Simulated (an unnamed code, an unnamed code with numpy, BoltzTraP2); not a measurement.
# Strain and the band edges of HfPbS3 (invented, started as perovskite), part 2 of 2

Wanted: volume and shear deformation potentials of HfPbS3 (invented, started as perovskite), with elastic constants from the same runs. The cell was relaxed beforehand at this level; its volume lies 7.5 % under that of the starting entry.

unnamed code; DFT PBE, scalar-relativistic, plane waves, PAW.

So far. Step 9 (Strained cell: shear along [111], -0.5 %): The run ends at a pressure of 0.13 GPa.

## (10) Deformation potentials

Levels of different cells share no zero. Differences between bands need none; single edges are taken against the potential at the nuclei and a deep semicore band.

This step: DFT PBE, scalar-relativistic, plane waves, PAW (unnamed code with numpy post-processing).

This step gave:

| Item | Value |
| --- | --- |
| bulk modulus | 78.3 GPa |
| conduction volume potential | 3.861 eV, from the deepest semicore band |
| valence volume potential | 3.837 eV, from the deepest semicore band |
| C11 | 148.2 GPa |
| C12 | 43.3 GPa |
| C44 | 23.6 GPa |
| Ξu of the X valleys | 3.413 eV, Herring-Vogt Xi_u of that conduction valley |
| uniaxial potential GAMMA-R | 2.706 eV, Herring-Vogt Xi_u of that conduction valley |
| effective acoustic potentials | 4.63 eV, electrons, as the scattering model takes them: the volume part, with a shear part where a uniaxial potential or b and d were obtained; below cubic symmetry the r.m.s. over the strain directions that were run, each counted once |
| volume deformation potential of the gap | 0.024 eV, dE_gap/dlnV |
| pressure coefficient of the gap | -0.3 meV/GPa |

Central differences at +-0.005; hydro per unit volume strain; trig: xy = yz = xz; mean over a degenerate set; potential at the nuclei: smooth potential under a Gaussian of 0.2 Å, mean over atoms; neither reference gives absolute potentials. Deformation, by row:

```
strain        band     point  kx (Å⁻¹)  ky (Å⁻¹)  kz (Å⁻¹)  dE/d(strain), from the electrostatic potential at the nuclei (eV)  the same from the deepest semicore band (eV)  lowest branch less the mean (eV)  highest branch less the mean (eV)
 hydro  conduction         X         0         0    -0.632                                                              0.971                                         3.861                                 -                                  -
 hydro  conduction         Γ         0         0         0                                                              2.626                                         5.516                                 0                                  0
 hydro  conduction  Γ-R 0.51    -0.321    -0.321    -0.319                                                              1.158                                         4.048                                 -                                  -
 hydro     valence         R    -0.632    -0.632    -0.632                                                              0.947                                         3.837                                 0                                  0
    zz  conduction         X         0         0    -0.632                                                              3.246                                         6.136                                 -                                  -
    zz  conduction         X         0    -0.632         0                                                             -0.167                                         2.723                                 -                                  -
    zz  conduction         Γ         0         0         0                                                              2.626                                         5.515                            -0.667                              0.334
    zz  conduction  Γ-R 0.51    -0.321    -0.321    -0.319                                                              1.165                                         4.055                                 -                                  -
    zz  conduction  Γ-R 0.51    -0.321    -0.319    -0.321                                                              1.154                                         4.044                                 -                                  -
    zz     valence         R    -0.632    -0.632    -0.632                                                              0.949                                         3.838                            -1.617                              3.234
  trig  conduction         X         0         0    -0.632                                                              0.024                                         0.022                                 -                                  -
  trig  conduction         Γ         0         0         0                                                              0.001                                        -0.001                             -0.61                              1.221
  trig  conduction  Γ-R 0.51    -0.321    -0.321    -0.319                                                              5.411                                         5.409                                 -                                  -
  trig  conduction  Γ-R 0.51    -0.321    -0.321     0.319                                                             -1.812                                        -1.815                                 -                                  -
  trig  conduction  Γ-R 0.51    -0.321    -0.319     0.321                                                             -1.794                                        -1.797                                 -                                  -
  trig     valence         R    -0.632    -0.632    -0.632                                                              0.004                                         0.002                            -2.516                              1.258
```

One per cent more volume, by uniform scaling, moves the gap of 0.72 eV by +0 meV.

## (11) Summary of results

* bulk modulus: 78.3 GPa
* conduction volume potential: 3.861 eV, from the deepest semicore band
* valence volume potential: 3.837 eV, from the deepest semicore band
* C11: 148.2 GPa
* C12: 43.3 GPa
* C44: 23.6 GPa
* Ξu of the X valleys: 3.413 eV, Herring-Vogt Xi_u of that conduction valley
* uniaxial potential GAMMA-R: 2.706 eV, Herring-Vogt Xi_u of that conduction valley
* effective acoustic potentials: 4.63 eV, electrons, as the scattering model takes them: the volume part, with a shear part where a uniaxial potential or b and d were obtained; below cubic symmetry the r.m.s. over the strain directions that were run, each counted once
* volume deformation potential of the gap: 0.024 eV, dE_gap/dlnV
* pressure coefficient of the gap: -0.3 meV/GPa

What this shows: The gap changes by 0.02 eV per unit of uniform volume strain, and by 0 meV per GPa of hydrostatic pressure. The gap hardly moves with uniform scaling of the cell. Strain of the matching symmetry splits the higher Γ–R valleys, which are nearly empty at low doping. A stretch along a cube axis splits the equivalent conduction valleys, which repopulates them and changes the conductivity mass. Differences between bands need no reference. Shifts of a single edge depend on the reference, and neither one used here is absolute. Spin–orbit coupling is left out, which can shift and split bands of the heavier elements. The structure was built on a prototype and is not known to exist; its stability against other structures was not tested. A zone-centre mode is imaginary: this structure is unstable and would distort.

Measured cost of this study's runs, whether or not they are used above (unnamed code, PBE, HfPbS3, 5 atoms, cutoff 420 eV), all on 4 threads of Intel Xeon Platinum 8488C (Sapphire Rapids), shared host:

| run | k-mesh | runs | wall time |
| --- | --- | --- | --- |
| cell relaxation | 6×6×6 | 1 | 5.1 s |
| SCF and states at listed k-points, from a saved state | 6×6×6 | 1 | 10 s |
| SCF and states at listed k-points | 4×4×4 | 6 | 1.4 to 2.4 s each |

[Launcher and loader lines and one remark on files are left out of these logs.]

[Logs are printed without paths, hosts, clocks, repeated set-up lines and the standing remarks that a program may print on its own settings, such as how far it seeks lower states.]

[Hosts, paths, dates, database ids (printed as entryN), source tags and the programs' standing remarks are cut or masked in the printed files.]
